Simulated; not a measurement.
## One crystal, many levels of theory: MoSSe/MoSSe (multilayer of trigonal-prismatic sheets)

Wanted: a ladder of band gaps for MoSSe/MoSSe (multilayer of trigonal-prismatic sheets), cheapest first.

Program: an electronic-structure code. Level of theory: density functionals, hybrids and G0W0, plane waves, PAW. Results are calculated unless marked as measured.

Most raw output is cut from this account.

## (1) The starting structure

The cell holds 6 atoms: 2 Mo, 2 S and 2 Se. Cell: a = 3.214 Å, b = 3.214 Å, c = 42.100 Å, α = 90.0°, β = 90.0°, γ = 120.0°. Regions: layer 1 (MoSSe), 3 atoms (1 Mo, 1 S and 1 Se); layer 2 (MoSSe), 3 atoms (1 Mo, 1 S and 1 Se). Vacuum lies along c.

The structure was relaxed with PBE-D3(BJ). The runs that relaxed it are not among those shown. The Coulomb interaction is cut off across the vacuum.

## (2) PBE on the 9×9×1 mesh

Levels along a band path, at the cheap level, show where the edges lie and whether the meshes to come will hold them.

This step: DFT, PBE, plane waves, PAW; PAW set soft_1.

Contents of input.yaml:

```yaml
crystal:
  lattice:
    - [3.2141755391, 0.0, 0.0]
    - [-1.6070877696, 2.7835576691, 0.0]
    - [0.0, 0.0, 42.1]
  atoms:
    - { symbol: Mo, position: [0.3333333333, 0.6666666667, 0.4283085955] }
    - { symbol: S, position: [0.6666666667, 0.3333333333, 0.4647257967] }
    - { symbol: Se, position: [0.6666666667, 0.3333333333, 0.387709423] }
    - { symbol: Mo, position: [0.6666666667, 0.3333333333, 0.5758480791] }
    - { symbol: S, position: [0.3333333333, 0.6666666667, 0.612290577] }
    - { symbol: Se, position: [0.3333333333, 0.6666666667, 0.5352626434] }
  periodic: [true, true, false]
kpoints:
  mp_grid: { grid: [9, 9, 1] }
  band_path:
    path:
      - [0, 0, 0]
      - [0.5, 0, 0]
      - [0.3333333333333, 0.3333333333333, 0]
      - [0, 0, 0]
    npoints: 10
hamiltonian:
  xc: pbe
  pseudopotentials: { kind: paw, paw: { folder: soft_1 } }
scf:
  occupations: { method: fermi_dirac, width: 0.02 }
  n_extra_bands: 6
output:
  eigenvalues: true
  write_density: true
  write_potential: true
  elf: true
  volumetric_format: npy
```

On the command line:

```console
$ dft run input.yaml --threads 2 --pin off --max-ram 73728MiB --backend cuda --events-out ev --progress --plain --runs-dir out --devices 1 --max-vram 13GiB
```

The job ended after 11 s (1 × NVIDIA H100 80GB HBM3 (shared by 6 runs) with 2 threads of AMD EPYC 7R13 (Zen 3), shared host; peak memory 1 GiB).

Numbers from this step:

* filled bands: 36
* gap: 0.8709 eV
* valence top at: Γ
* conduction bottom at: k = (0.167, 0.167, 0.000)
* least direct gap: 1.050 eV
* cell height: 42.1 Å
* thickness between outer atoms: 9.455 Å
* ionisation potential (top face): 5.840 eV
* electron affinity (top face): 4.969 eV

The gap is indirect, with the least direct gap 0.18 eV higher.

## (3) PBE+SOC on the 9×9×1 mesh

Spin-orbit coupling can split or shift the edges; a non-collinear run measures by how much.

This step: DFT, PBE with spin-orbit coupling, plane waves, PAW; PAW set soft_1.

input.yaml, as its differences from that of step 2:

```diff
@@ -17,18 +17,17 @@
     path:
-      - [0, 0, 0]
-      - [0.5, 0, 0]
-      - [0.3333333333333, 0.3333333333333, 0]
-      - [0, 0, 0]
-    npoints: 10
+      - [0.0, 0.0, 0.0]
+      - [0.5, 0.0, 0.0]
+      - [0.3333333333, 0.3333333333, 0.0]
+      - [0.1666666667, 0.1666666667, 0.0]
+    npoints: 1
 hamiltonian:
   xc: pbe
-  pseudopotentials: { kind: paw, paw: { folder: soft_1 } }
+  pseudopotentials: { kind: paw_fr, paw: { folder: soft_1 } }
 scf:
   occupations: { method: fermi_dirac, width: 0.02 }
-  n_extra_bands: 6
+  n_extra_bands: 12
+magnetization:
+  noncollinear: true
+  spin_orbit: true
 output:
   eigenvalues: true
-  write_density: true
-  write_potential: true
-  elf: true
-  volumetric_format: npy
```

It took 11 s on 1 × NVIDIA H100 80GB HBM3 (shared by 6 runs) with 2 threads; peak memory 1.1 GiB; 12 s of CPU time.

Numbers from this step:

```
gap                             : 0.8548 eV
valence top at                  : Γ
conduction bottom at            : k = (0.167, 0.167, 0.000)
least direct gap                : 0.9572 eV
cell height                     : 42.1 Å
thickness between outer atoms   : 9.455 Å
ionisation potential (top face) : 5.832 eV
electron affinity (top face)    : 4.977 eV
```

The gap stands −0.02 eV against PBE.

## (4) HSE06 on the 9×9×1 mesh

HSE06 mixes in a quarter of exact exchange at short range. Exchange couples all pairs of k points, which makes a full band path dear, so levels are read on the mesh and at chosen points.

This step: DFT, HSE06, plane waves, PAW; PAW set soft_1.

input.yaml, as its differences from that of step 3:

```diff
@@ -23,10 +23,7 @@
 hamiltonian:
-  xc: pbe
-  pseudopotentials: { kind: paw_fr, paw: { folder: soft_1 } }
+  xc: hse06
+  pseudopotentials: { kind: paw, paw: { folder: soft_1 } }
 scf:
-  occupations: { method: fermi_dirac, width: 0.02 }
-  n_extra_bands: 12
-magnetization:
-  noncollinear: true
-  spin_orbit: true
+  occupations: { method: fixed }
+  n_extra_bands: 6
 output:
```

It took 61 s on 1 × NVIDIA H100 80GB HBM3 (shared by 6 runs) with 2 threads; peak memory 2.2 GiB.

This step gave:

| Quantity | Value |
| --- | --- |
| gap | 1.313 eV |
| valence top at | Γ |
| conduction bottom at | K |
| least direct gap | 1.440 eV |
| ionisation potential (top face) | 6.314 eV |
| electron affinity (top face) | 5.001 eV |

The gap stands +0.44 eV against PBE, and the conduction bottom moves to (0.333, 0.333, 0.000).

## (5) G0W0@PBE, 9×9×1 mesh, 500 empty bands, screening to 70 eV, PAW set soft_1 files

G0W0 replaces the xc potential by the self-energy, built once from these orbitals. Only a window of levels is corrected, while the sums run over the empty bands that the input names. This step takes PAW set soft_1 files.

This step: G0W0 on PBE, plane waves, PAW; PAW set soft_1.

input.yaml, as its differences from that of step 4:

```diff
@@ -15,11 +15,4 @@
   mp_grid: { grid: [9, 9, 1] }
-  band_path:
-    path:
-      - [0.0, 0.0, 0.0]
-      - [0.5, 0.0, 0.0]
-      - [0.3333333333, 0.3333333333, 0.0]
-      - [0.1666666667, 0.1666666667, 0.0]
-    npoints: 1
 hamiltonian:
-  xc: hse06
+  xc: pbe
   pseudopotentials: { kind: paw, paw: { folder: soft_1 } }
@@ -27,4 +20,8 @@
   occupations: { method: fixed }
-  n_extra_bands: 6
-output:
-  eigenvalues: true
+  convergence: { dr2_threshold: 1.0e-10 }
+gw:
+  n_empty_bands: 500
+  ecut_chi: 70.0
+  qp_bands: [v2, c2]
+  qp_kpoints: band_edges
+  screening: { model: contour_deformation }
```

Run time: 2.5 min. Hardware: 1 × NVIDIA H100 80GB HBM3 (shared by 6 runs) with 2 threads; peak memory 2.6 GiB.

Numbers from this step:

* bands summed: 536
* plane waves in the screening matrix: 489
* G0W0 gap on the mesh: 1.438 eV
* k of the valence top: 0, 0, 0
* k of the conduction bottom: 0.1111, 0.2222, 0
* starting gap on the mesh: 0.8777 eV
* least direct G0W0 gap on the computed points: 1.627 eV

The gap on the mesh goes from 0.88 eV to 1.44 eV, a correction of +0.56 eV, though a band edge has moved to another state.

## (6) The ladder

Times are wall times on 1 × NVIDIA H100 80GB HBM3 (shared by 6 runs) with 2 threads of AMD EPYC 7R13 (Zen 3), shared host, good to a factor of about two. G0W0 rows are gaps on the mesh, lowered by the amount that the mesh misses the start's edges, a rough step that assumes the same correction there, and left as they are where G0W0 moved an edge. Each GW time includes its own self-consistent start, and the row with a band path holds that path's cost.

| level | mesh | empty bands, cutoff | gap (eV) | least direct gap (eV) | time |
| --- | --- | --- | --- | --- | --- |
| PBE | 9×9×1 | - | 0.87 | 1.05 | 11 s |
| PBE+SOC | 9×9×1 | - | 0.85 | 0.96 | 11 s |
| HSE06 | 9×9×1 | - | 1.31 | 1.44 | 61 s |
| G0W0@PBE | 9×9×1 | 500, 70 eV | 1.44 | - | 2.5 min |

## (7) What came out

- PBE: 0.87 eV
- PBE+SOC: 0.85 eV
- HSE06: 1.31 eV
- G0W0@PBE: 1.44 eV (536 bands)
- how G0W0 is read: gap on the mesh, lowered by the amount that the mesh misses the start's edges, a rough step that assumes the same correction there
- known limits: not at the basis limit; coarse mesh for a sheet; no spin-orbit coupling

The lowest rung within 0.25 eV of G0W0@PBE is HSE06 (1.31 eV). Of the functionals, HSE06 lies nearest G0W0@PBE (−0.13 eV), at 0.40 times its time. Spin-orbit coupling changes the PBE gap by −0.02 eV; only rows marked SOC hold it. G0W0 puts an edge on another state, which the coupling can shift by another amount. Bands and cutoff are finite, so the gap is not at the basis limit. The miss can reach some tenths of an eV and take either sign; the mesh is an error of its own. The mesh in the plane is coarse for a sheet; gap and any exciton binding can still move on denser ones.

[Paths, hosts, dates, memory and timing lines, banners, echoed tables and standing remarks are left out of the program output.]

[Logs are printed without paths, hosts, clocks, repeated set-up lines and the standing remarks that a program may print on its own settings, such as how far it seeks lower states.]

[Runs of the session that timed out or met a known fault of the program may be left out.]

[Cells called generated may have been cut or substituted from an entry of the Crystallography Open Database or the Materials Project.]

[Hosts, paths, dates, database ids (printed as entryN), source tags and the programs' standing remarks are cut or masked in the printed files.]
